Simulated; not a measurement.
# Is ZrTi2 in the C11b ordering a stable metal?

The plan: relax ZrTi2 in the C11b ordering, check its phonons, and, if the lattice is stable, compute its Eliashberg function and ρ(T).

Method: DFT PBEsol, scalar-relativistic, plane waves, PAW.

The structure was built from a prototype and need not be the compound's stable phase.

## (1) The structure

Symmetry: I4/mmm, No. 139, tetragonal system. The conventional cell has a = 3.392 Å, b = 3.392 Å, c = 10.177 Å, α = 90.00°, β = 90.00°, γ = 90.00°. Nearest to Zr lie 8 Ti at 2.94 Å. Nearest to Ti lie 4 Zr at 2.94 Å and 4 Ti at 2.94 Å. Farther neighbours are not listed.

## (2) Relaxing cell and atoms

The structure is brought to rest under this functional.

Input file input.yaml:

```yaml
crystal:
  lattice:
    - [3.39219, 0.0, 0.0]
    - [0.0, 3.39219, 0.0]
    - [1.69609, 1.69609, 5.08828]
  atoms:
    - { symbol: Zr, position: [0.0, 0.0, 0.0] }
    - { symbol: Ti, position: [0.66666667, 0.66666667, 0.66666667] }
    - { symbol: Ti, position: [0.33333333, 0.33333333, 0.33333333] }
kpoints:
  mp_grid: { grid: [10, 10, 10] }
hamiltonian:
  xc: pbesol
scf:
  occupations: { method: gaussian, width: 0.1 }
output:
  forces: true
  stress: true
  eigenvalues: true
  write_density: true
  write_potential: true
  elf: true
  volumetric_format: npy
relax:
  adjacent_minimum: "off"
  f_tol: 0.005
  max_steps: 80
  cell: { stress_tol: 0.05 }
```

On the command line:

```console
dft run input.yaml --threads 4 --pin off --max-ram 8192MiB --backend cpu --events-out ev --progress --plain --runs-dir out
```

Numbers of over 12 decimals in the logs are rounded to 6 here.

The log of the run:

```text
Engine: dft, x86_64-unknown-linux-gnu
Pseudopotentials: kind: paw
Pseudopotential: Zr, paw, valence charge 12, recommended cutoff 420 eV (normal), Zr.paw
Pseudopotential: Ti, paw, valence charge 12, recommended cutoff 420 eV (normal), Ti.paw
Functional definition: PBEsol
  exchange = pbesol_x
  correlation = pbesol_c
Crystal: 3 atoms, lattice volume = 58.551 Å³
Basis set: ecut = 420 eV, 1169 PW (Γ), exchange–correlation on 48×48×80 points (8 copies of the dense FFT grid, shifted against one another)
Bands: 22, of which v1, the nominal top of the filled ones, is band 18 counted from 1 (17 counted from 0)
Symmetry: 16 space group operations
Space group: I4/mmm (ITA 139), of the structure as read, at distance tolerance 3.9e-5 Å
k-points: 102 of 1000
Non-local potential: Zr, projectors of the file, l = 0: 3, l = 1: 2, l = 2: 2, l = 3: 2
Non-local potential: Ti, projectors of the file, l = 0: 3, l = 1: 2, l = 2: 3, l = 3: 1
PAW form: soft (Blöchl's): semilocal exchange-correlation on the pseudo side does not see the compensation charge
PAW frozen core: Zr, regenerated for the run's functional, and the local potential with it (the file was generated under x = pbe(κ = 0.804, μ = 0.219515), c = pbe(β = 0.066725))
PAW frozen core: Ti, regenerated for the run's functional, and the local potential with it (the file was generated under x = pbe(κ = 0.804, μ = 0.219515), c = pbe(β = 0.066725))
PAW one-centre angular grid: Zr, 590 points (default); XC on 64 Gauss nodes
PAW one-centre angular grid: Ti, 590 points (default); XC on 64 Gauss nodes
Initial density: superposition of atomic densities (neutral atoms: chi_scale 0, normalization atom), corrected by the library's trained network
Initial wavefunctions: pseudopotential atomic-orbital guess
Functional: x = pbesol(κ = 0.804, μ = 0.123457), c = pbesol(β = 0.046)
SCF iter   1: F=—  HF=-9076.016620 eV  |F-HF|=—  |Δ(HF+E_count)|=         —  Δρ=4.69e-3  dr2=2.12e-2  ethr=1.77e-3  ⟨swp⟩=4.0  Hψ=7998  notcnv=0
preconditioner: auto → Kerker (q_TF=auto, 2.516 Å⁻¹)  [metal: Δε(μ)=0.002 eV  Ē_g=2.349 eV  σ=0.100 eV  W_gap=0.01  n_scr=12 (ndim 8)  ℏωp=16.8 eV  f_vac=0.000  D(μ)=5.91/eV (n_scr^D=78)]
SCF iter   2: F=—  HF=-9076.013174 eV  |F-HF|=—  |Δ(HF+E_count)|=   3.45e-3  Δρ=2.48e-3  dr2=7.05e-3  ethr=5.89e-5  ⟨swp⟩=1.0  Hψ=3060  notcnv=0
SCF iter   3: F=—  HF=-9076.011895 eV  |F-HF|=—  |Δ(HF+E_count)|=   1.28e-3  Δρ=3.53e-4  dr2=9.97e-5  ethr=1.96e-5  ⟨swp⟩=2.0  Hψ=2832  notcnv=0
SCF iter   4: F=—  HF=-9076.011868 eV  |F-HF|=—  |Δ(HF+E_count)|=   2.65e-5  Δρ=1.31e-4  dr2=1.17e-5  ethr=2.77e-7  ⟨swp⟩=2.2  Hψ=2981  notcnv=0
SCF iter   5: F=—  HF=-9076.011866 eV  |F-HF|=—  |Δ(HF+E_count)|=   1.93e-6  Δρ=2.15e-5  dr2=2.37e-7  ethr=3.25e-8  ⟨swp⟩=2.1  Hψ=2857  notcnv=0
SCF iter   6: F=-9076.011866 eV  HF=-9076.011866 eV  |F-HF|=5.34e-9  |Δ(HF+E_count)|=   1.72e-8  Δρ=4.02e-6  dr2=8.72e-9  ethr=2.78e-10  ⟨swp⟩=8.5  Hψ=14452  notcnv=0
SCF 1 converged in 6 iterations: F = -9076.011866 eV  dr2 = 8.72e-9
  greatest PAW one-centre occupation: 0.999 electrons in one spin orbital (limit 2), on the Ti atom at site 2 (counted from 0), in its partial waves of l = 0
relax step   1: F+E_penalty+E_count = -9076.01186611 eV  Δ(F+E_penalty+E_count) = +0.000e0 eV  max|allowed force component| = 5.646e-1 eV/Å  Δτ_max = 0.0000 Å  P = -6.239 GPa  Ω = 58.551 Å³  (6 SCF iters, dr2 threshold 1.00e-7 eV, accepted)
Crystal: 3 atoms, lattice volume = 50.644 Å³
Basis set: ecut = 420 eV, 989 PW (Γ), exchange–correlation on 48×48×80 points (8 copies of the dense FFT grid, shifted against one another)
Initial density: handed on by an earlier stage of this run
Initial wavefunctions: those handed on with the density
SCF iter   1: F=—  HF=-9076.179483 eV  |F-HF|=—  |Δ(HF+E_count)|=         —  Δρ=2.67e-2  dr2=1.37e0  ethr=3.10e-3  ⟨swp⟩=6.9  Hψ=10680  notcnv=0
preconditioner: auto → Kerker (q_TF=auto, 2.577 Å⁻¹)  [metal: Δε(μ)=0.004 eV  Ē_g=2.700 eV  σ=0.100 eV  W_gap=0.02  n_scr=10 (ndim 8)  ℏωp=18.1 eV  f_vac=0.000  D(μ)=4.77/eV (n_scr^D=62)]
SCF iter   2: F=—  HF=-9076.046494 eV  |F-HF|=—  |Δ(HF+E_count)|=   1.33e-1  Δρ=1.12e-2  dr2=2.80e-1  ethr=3.10e-3  ⟨swp⟩=1.9  Hψ=3220  notcnv=0  defer=6
SCF iter   3: F=—  HF=-9076.008876 eV  |F-HF|=—  |Δ(HF+E_count)|=   3.76e-2  Δρ=1.89e-3  dr2=2.46e-3  ethr=7.77e-4  ⟨swp⟩=2.0  Hψ=3027  notcnv=0  defer=11
SCF iter   4: F=—  HF=-9076.008323 eV  |F-HF|=—  |Δ(HF+E_count)|=   5.53e-4  Δρ=4.83e-4  dr2=2.09e-4  ethr=6.83e-6  ⟨swp⟩=2.0  Hψ=2810  notcnv=0  defer=11
SCF iter   5: F=—  HF=-9076.008264 eV  |F-HF|=—  |Δ(HF+E_count)|=   5.82e-5  Δρ=1.03e-4  dr2=5.88e-6  ethr=5.81e-7  ⟨swp⟩=2.0  Hψ=2809  notcnv=0  defer=11
SCF iter   6: F=—  HF=-9076.008263 eV  |F-HF|=—  |Δ(HF+E_count)|=   1.17e-6  Δρ=2.28e-5  dr2=6.95e-7  ethr=8.33e-10  ⟨swp⟩=10.4  Hψ=17897  notcnv=0
SCF iter   7: F=-9076.008263 eV  HF=-9076.008263 eV  |F-HF|=5.94e-9  |Δ(HF+E_count)|=   7.72e-8  Δρ=4.49e-6  dr2=7.36e-9  ethr=8.33e-10  ⟨swp⟩=7.6  Hψ=12826  notcnv=0
SCF 2 converged in 7 iterations: F = -9076.008263 eV  dr2 = 7.36e-9
relax step   2: F+E_penalty+E_count = -9076.00826319 eV  Δ(F+E_penalty+E_count) = +3.603e-3 eV  max|allowed force component| = 2.813e-1 eV/Å  Δτ_max = 0.1263 Å  P = +10.531 GPa  Ω = 50.644 Å³  energy of the carried Pulay correction = +5.804e-4 eV  (7 SCF iters, dr2 threshold 3.00e-7 eV, rejected (line search))
Crystal: 3 atoms, lattice volume = 55.150 Å³
Basis set: ecut = 420 eV, 1093 PW (Γ), exchange–correlation on 48×48×80 points (8 copies of the dense FFT grid, shifted against one another)
iter 1 solved again at ethr=1.05e-3 eV; its pass at ethr=3.10e-3 eV (dr2=3.77e-1 eV) is discarded
SCF iter   1: F=—  HF=-9076.185363 eV  |F-HF|=—  |Δ(HF+E_count)|=         —  Δρ=1.34e-2  dr2=3.77e-1  ethr=1.05e-3  ⟨swp⟩=1.0  Hψ=14338  notcnv=0
preconditioner: auto → Kerker (q_TF=auto, 2.541 Å⁻¹)  [metal: Δε(μ)=0.009 eV  Ē_g=2.501 eV  σ=0.100 eV  W_gap=0.05  n_scr=12 (ndim 8)  ℏωp=17.3 eV  f_vac=0.000  D(μ)=5.95/eV (n_scr^D=78)]
SCF iter   2: F=—  HF=-9076.152319 eV  |F-HF|=—  |Δ(HF+E_count)|=   3.30e-2  Δρ=4.91e-3  dr2=6.00e-2  ethr=1.05e-3  ⟨swp⟩=2.0  Hψ=2623  notcnv=0
SCF iter   3: F=—  HF=-9076.144576 eV  |F-HF|=—  |Δ(HF+E_count)|=   7.74e-3  Δρ=9.84e-4  dr2=1.62e-3  ethr=1.67e-4  ⟨swp⟩=1.9  Hψ=2495  notcnv=0
SCF iter   4: F=—  HF=-9076.144286 eV  |F-HF|=—  |Δ(HF+E_count)|=   2.90e-4  Δρ=2.43e-4  dr2=4.81e-5  ethr=4.49e-6  ⟨swp⟩=2.0  Hψ=2806  notcnv=0
SCF iter   5: F=—  HF=-9076.144279 eV  |F-HF|=—  |Δ(HF+E_count)|=   7.21e-6  Δρ=4.98e-5  dr2=1.28e-6  ethr=1.34e-7  ⟨swp⟩=2.0  Hψ=2770  notcnv=0
[...]
[... from here on, the SCF cycles and remarks between the steps are left out ...]
relax step   4: F+E_penalty+E_count = -9076.14977271 eV  Δ(F+E_penalty+E_count) = -5.495e-3 eV  max|allowed force component| = 4.544e-2 eV/Å  Δτ_max = 0.0258 Å  P = +0.586 GPa  Ω = 54.749 Å³  energy of the carried Pulay correction = +2.689e-4 eV  (6 SCF iters, dr2 threshold 3.00e-7 eV, accepted)
relax step   5: F+E_penalty+E_count = -9076.15141089 eV  Δ(F+E_penalty+E_count) = -1.638e-3 eV  max|allowed force component| = 9.817e-3 eV/Å  Δτ_max = 0.0157 Å  P = -0.150 GPa  Ω = 55.230 Å³  energy of the carried Pulay correction = +2.339e-4 eV  (6 SCF iters, dr2 threshold 3.00e-7 eV, accepted)
relax step   6: F+E_penalty+E_count = -9076.15658570 eV  Δ(F+E_penalty+E_count) = -5.175e-3 eV  max|allowed force component| = 3.801e-2 eV/Å  Δτ_max = 0.0158 Å  P = -0.181 GPa  Ω = 55.372 Å³  energy of the carried Pulay correction = +2.236e-4 eV  (6 SCF iters, dr2 threshold 3.00e-7 eV, accepted)
relax step   7: F+E_penalty+E_count = -9076.18403103 eV  Δ(F+E_penalty+E_count) = -2.745e-2 eV  max|allowed force component| = 1.285e-1 eV/Å  Δτ_max = 0.0403 Å  P = -0.441 GPa  Ω = 55.776 Å³  energy of the carried Pulay correction = +1.946e-4 eV  (6 SCF iters, dr2 threshold 3.00e-7 eV, accepted)
relax step   8: F+E_penalty+E_count = -9076.18490049 eV  Δ(F+E_penalty+E_count) = -8.695e-4 eV  max|allowed force component| = 3.939e-1 eV/Å  Δτ_max = 0.0827 Å  P = -0.784 GPa  Ω = 56.118 Å³  energy of the carried Pulay correction = +1.700e-4 eV  (6 SCF iters, dr2 threshold 3.00e-7 eV, accepted)
relax step   9: F+E_penalty+E_count = -9076.20765768 eV  Δ(F+E_penalty+E_count) = -2.276e-2 eV  max|allowed force component| = 2.569e-2 eV/Å  Δτ_max = 0.0611 Å  P = +0.059 GPa  Ω = 55.518 Å³  energy of the carried Pulay correction = +2.131e-4 eV  (6 SCF iters, dr2 threshold 3.00e-7 eV, accepted)
relax step  10: F+E_penalty+E_count = -9076.20988009 eV  Δ(F+E_penalty+E_count) = -2.222e-3 eV  max|allowed force component| = 2.505e-3 eV/Å  Δτ_max = 0.0033 Å  P = +0.359 GPa  Ω = 55.303 Å³  energy of the carried Pulay correction = +2.287e-4 eV  (6 SCF iters, dr2 threshold 3.00e-7 eV, accepted)
relax step  11: F+E_penalty+E_count = -9076.21022972 eV  Δ(F+E_penalty+E_count) = -3.496e-4 eV  max|allowed force component| = 3.645e-4 eV/Å  Δτ_max = 0.0007 Å  P = -0.063 GPa  Ω = 55.505 Å³  energy of the carried Pulay correction = +2.140e-4 eV  (6 SCF iters, dr2 threshold 3.00e-7 eV, accepted)
relax step  12: F+E_penalty+E_count = -9076.21024126 eV  Δ(F+E_penalty+E_count) = -1.154e-5 eV  max|allowed force component| = 9.320e-4 eV/Å  Δτ_max = 0.0004 Å  P = +0.002 GPa  Ω = 55.468 Å³  energy of the carried Pulay correction = +2.167e-4 eV  (6 SCF iters, accepted)
Basis set: ecut = 420 eV, 1071 PW (Γ), exchange–correlation on 48×48×72 points (8 copies of the dense FFT grid, shifted against one another)
Initial wavefunctions: pseudopotential atomic-orbital guess (no wavefunctions were taken with the density)
iter 1 solved again at ethr=1.94e-8 eV; its pass at ethr=3.10e-3 eV (dr2=6.99e-6 eV) is discarded
SCF iter   1: F=—  HF=-9076.209971 eV  |F-HF|=—  |Δ(HF+E_count)|=         —  Δρ=1.45e-4  dr2=5.84e-7  ethr=1.94e-8  ⟨swp⟩=3.0  Hψ=14940  notcnv=0
preconditioner: auto → Kerker (q_TF=auto, 2.539 Å⁻¹)  [metal: Δε(μ)=0.005 eV  Ē_g=2.527 eV  σ=0.100 eV  W_gap=0.03  n_scr=10 (ndim 8)  ℏωp=17.3 eV  f_vac=0.000  D(μ)=4.72/eV (n_scr^D=60)]
SCF iter   2: F=—  HF=-9076.209996 eV  |F-HF|=—  |Δ(HF+E_count)|=   2.44e-5  Δρ=7.43e-5  dr2=1.61e-7  ethr=1.62e-9  ⟨swp⟩=1.1  Hψ=2445  notcnv=0
SCF iter   3: F=—  HF=-9076.209995 eV  |F-HF|=—  |Δ(HF+E_count)|=   7.83e-7  Δρ=3.90e-6  dr2=3.56e-9  ethr=4.48e-10  ⟨swp⟩=2.9  Hψ=4141  notcnv=0
SCF iter   4: F=—  HF=-9076.209995 eV  |F-HF|=—  |Δ(HF+E_count)|=  1.04e-10  Δρ=9.34e-7  dr2=4.10e-10  ethr=9.90e-12  ⟨swp⟩=1.5  Hψ=2295  notcnv=0
iter 5 did not close the SCF: its close was put off for the readings that it lacked (scf_convergence_deferred on its scf_iter line)
SCF iter   5: F=-9076.209995 eV  HF=-9076.209995 eV  |F-HF|=1.82e-12  |Δ(HF+E_count)|=  6.00e-11  Δρ=1.16e-7  dr2=6.64e-12  ethr=1.14e-12  ⟨swp⟩=2.0  Hψ=2491  notcnv=0
SCF iter   6: F=-9076.209995 eV  HF=-9076.209995 eV  |F-HF|=0.00e0  |Δ(HF+E_count)|=  1.82e-12  Δρ=2.77e-8  dr2=2.26e-13  ethr=1.00e-12  ⟨swp⟩=3.7  Hψ=8755  notcnv=0
SCF 13 converged in 6 iterations: F = -9076.209995 eV  dr2 = 2.26e-13
relax step  13: F+E_penalty+E_count = -9076.20999504 eV  Δ(F+E_penalty+E_count) = +2.462e-4 eV  max|allowed force component| = 1.058e-3 eV/Å  Δτ_max = 0.0000 Å  P = +0.008 GPa  Ω = 55.468 Å³  stress off target by 9.57e-3 GPa  SCF on the basis re-selected at this cell (its energy is not comparable with the rows above)  (6 SCF iters)
basis re-selected at this cell: Δ(F+E_penalty+E_count) = +2.462e-4 eV, ΔP = +0.006 GPa vs the last step (what re-selecting the basis moved, of the pressure what is left beyond the Pulay correction that the steps carried, after the strain that the cell walked since its last selection, with what the two solves' SCF thresholds leave and, on support functions, any second-order correction that the steps lacked; it is no measure of the basis error at this ecutwfc). The dense FFT grid was sized anew with the basis: this SCF ran on 24×24×36 points, the steps before it on 24×24×40, so part of this shift can come from that change (see relax.cell in the input reference). [rest of the remark cut]
SCF converged after 6 iterations
Free energy (F): -9076.209995 eV
Harris-Foulkes:  -9076.209995 eV  (|F-HF|=0.00e0)
Internal energy: -9076.186373 eV  (E = F + TS)
E sigma→0 (E₀):  -9076.198184 eV
Entropy (-TS):   -0.023623 eV (-7.874 meV/atom)
Fermi energy:    14.017265 eV
--- Per-component energies (eV) ---
  E_band       = -382.672899
  E_kinetic    = 881.260413
  E_local      = -2256.687008  (includes V_loc(G=0)·N_el)
  E_nonlocal   = 102.370829
  E_hartree    = 874.507497
  E_xc         = -354.551017
  E_vxc        = -434.296256  (∫ρ·V_xc dr)
  E_paw        = -4946.167034  (= ΣΔE_a)
  E_vpaw       = -424.336142  (= ΣTr[D̂ρ^β])
  E_aug_tail   = 0.000257  (compensation charges beyond the density's cutoff)
  E_ewald      = -3377.364800
  E_core_change = 0.444489  (= ΣΔE_core)
  E_smearing   = -0.023623  (= −TS)
  E_closure    = 0.000000  (closes the sum)
  Σ components = -9076.209995   (vs F -9076.209995, Δ=0.00e0)
--- Forces (eV/Å), atoms counted from 1 ---
  atom   1  Zr     0.00000000    -0.00000000     0.00000000
  atom   2  Ti    -0.00000000    -0.00000000     0.00105820
  atom   3  Ti     0.00000000     0.00000000    -0.00105820
  max |Σ_I F_I| component: 3.47e-18 eV/Å
--- Stress (GPa, compression-positive) ---
        0.007421       0.000000      -0.000000
        0.000000       0.007421      -0.000000
       -0.000000      -0.000000       0.009573
  P = ⅓ Tr σ = 0.0081 GPa (0.081 kbar)
--- Band table (eV; the first three rows and the last of 102) ---
  k-point 0: bands = [... 14 lower, 12.4451, 12.8664, 13.2221, 14.2800, 15.4512, 15.4512, 15.4781, 15.4781]
  k-point 1: bands = [... 14 lower, 12.1744, 13.0811, 13.2129, 14.3070, 15.2064, 15.2064, 15.4245, 15.4245]
  k-point 2: bands = [... 14 lower, 11.8461, 12.7098, 13.7632, 14.3833, 14.8718, 14.8718, 15.3513, 15.3513]
  k-point 101: bands = [... 14 lower, 12.6620, 12.8090, 13.7819, 14.1397, 14.1501, 14.4621, 14.7172, 16.0114]
--- Relaxed structure (12 steps of the walk, 11 accepted, 1 SCFs on fresh bases) ---
  F+E_penalty+E_count = -9076.20999504 eV   max|allowed force component| = 1.058e-3 eV/Å   (the final SCF, on the basis selected at the relaxed cell)
  cell:  # Å, volume = 55.4676 Å³
    - [3.448181, -4.161903532277567e-13, 1.6941780505254533e-6]
    - [-4.1619035340782087e-13, 3.448181, 1.6941780505204044e-6]
    - [1.724088, 1.724088, 4.665082523421]
  atoms:
    - { symbol: Zr, position: [2.2728239481084873e-19, 2.27284345599248e-19, -4.545670903789657e-19] }
    - { symbol: Ti, position: [0.685286, 0.685286, 0.629428] }
    - { symbol: Ti, position: [0.314714, 0.314714, 0.370572] }
```

It took 19 s on 4 threads of Intel Xeon 6975P-C (Granite Rapids), shared host; peak memory 0.54 GiB; 69 s of CPU time.

Relaxation path:

| step | energy less that of the first step (eV) | largest force component (eV/Å) | pressure (GPa) | volume (Å³) |
| --- | --- | --- | --- | --- |
| 1 | 0.0000 | 0.5646 | -6.24 | 58.55 |
| 2 | 0.0036 | 0.2813 | 10.53 | 50.64 |
| 3 | -0.1324 | 0.1770 | -0.45 | 55.15 |
| 4 | -0.1379 | 0.0454 | 0.59 | 54.75 |
| 5 | -0.1395 | 0.0098 | -0.15 | 55.23 |
| 6 | -0.1447 | 0.0380 | -0.18 | 55.37 |
| 7 | -0.1722 | 0.1285 | -0.44 | 55.78 |
| 8 | -0.1730 | 0.3939 | -0.78 | 56.12 |
| 9 | -0.1958 | 0.0257 | 0.06 | 55.52 |
| 10 | -0.1980 | 0.0025 | 0.36 | 55.30 |
| 11 | -0.1984 | 0.0004 | -0.06 | 55.50 |
| 12 | -0.1984 | 0.0009 | 0.00 | 55.47 |
| 13* | -0.1981 | 0.0011 | 0.01 | 55.47 |

Relaxation steps marked * repeat the geometry before them on a plane-wave basis chosen anew for their cell, so energy and pressure can jump there. Relaxation step 2 was tried and not accepted.

The run keeps the 16 symmetry operations that it works with, so distortions that break them were not tested.

| conventional cell, symmetrised | before | after | change |
| --- | --- | --- | --- |
| a (Å) | 3.392 | 3.448 | +1.7 % |
| b (Å) | 3.392 | 3.448 | +1.7 % |
| c (Å) | 10.177 | 9.330 | -8.3 % |
| volume (Å³/atom) | 19.52 | 18.49 | -5.3 % |

The atoms that moved most (Å, as changes of fractional coordinates times the final cell):

```
atom     dx     dy      dz  length
 Ti2  0.000  0.000  -0.174   0.174
 Ti3  0.000  0.000   0.174   0.174
```

Final coordinates:

```xyz
3
Lattice="3.4482 0.0000 0.0000 0.0000 3.4482 0.0000 1.7241 1.7241 4.6651" Properties=species:S:1:pos:R:3 pbc="T T T"
Zr    0.0000    0.0000    0.0000
Ti    3.4482    3.4482    2.9363
Ti    1.7241    1.7241    1.7287
```

This step gave:

- pressure: 0.008138 GPa
- volume per atom: 18.49 Å³
- metallic on mesh: yes
- gap on the k-mesh: 0 eV

Valence density in the ac plane of the cell as run, not the conventional one, at fractional y = 0.000, with atoms of Zr within 0.2 Å of it. It is the smooth field of the valence electrons, not physical close to the nuclei.

Ten even steps from '_' (0.2 e/Å³) to '@' (3.9 e/Å³), each cell a mean:
```
@@@@@@++..____________--##@@
@@@@##==..____________..==##
++++==::________________..--
..::....____________________
____________________________
____________________________
____________________________
____________________________
____________________________
____________________________
____________________________
____________________________
____________________________
____________________________
____________________________
____________________________
________________________....
--::________________..::====
%%**--______________..==##@@
@@@@**::____________::**@@@@
##@@%%==____________..++@@@@
```
Columns run along a (3.4 Å), rows up along c (5.3 Å). Atoms in or near the plane, at fractional coordinates: Zr at (0.00, 0.00).

Electrostatic potential energy in the ac plane of the cell as run, not the conventional one, at fractional y = 0.000, with atoms of Zr within 0.2 Å of it. With pseudopotentials it is smooth inside the atoms' cores, unlike the true potential.

Ten even steps from '0' (-60 eV) to '9' (15 eV), each cell a mean:
```
00147999998520
11257999999752
43468999999875
77788999999998
98899999999999
99999999999999
99999999999999
99999999999999
99999999988999
99999999998899
99988999999999
99988899999999
99999999999999
99999999999999
99999999999999
99999999999999
88999999998877
57899999998654
13689999987421
01368999987310
00158999997400
```
Columns run along a (3.4 Å; values clipped at the 3rd and 97th percentile), rows up along c (5.3 Å). Atoms in or near the plane, at fractional coordinates: Zr at (0.00, 0.00).

ELF in the ac plane of the cell as run, not the conventional one, at fractional y = 0.000, with atoms of Zr within 0.2 Å of it. It is the smooth field of the valence electrons, not physical close to the nuclei.

Ten even steps from '_' (0.09) to '@' (0.78), each cell a mean:
```
::++@@@@==....--::..::%%@@##
%%@@@@@@==....==--::..==%%@@
@@@@@@##--..::==++--....==##
==++++--....::==++==--::..::
........::::--========--::::
--::::::--====--::::::--====
++======++++==::..__..::==++
====----======::________::--
--::::..::::::..________..::
....______......__________..
....________......________..
::..__________::::::......::
==--..______..::====------==
++==--..____..--==++++====++
======--::..::--======--::--
::::--====----==----::......
--....::==++++==::....--====
%%++::..::==++--....--##%%@@
@@@@##::..::==--....++@@@@@@
==%%@@**....----....**@@@@++
__==@@%%--..::--....++@@%%::
```
Columns run along a (3.4 Å), rows up along c (5.3 Å). Atoms in or near the plane, at fractional coordinates: Zr at (0.00, 0.00).

The largest force is now 0.0011 eV/Å and the largest stress component 0.0096 GPa.

(Continued in part 2 of 3.)

[Logs are printed without paths, hosts, clocks, repeated set-up lines and the standing remarks that a program may print on its own settings, such as how far it seeks lower states.]

[Hosts, paths, dates, database ids (printed as entryN), source tags and the programs' standing remarks are cut or masked in the printed files.]
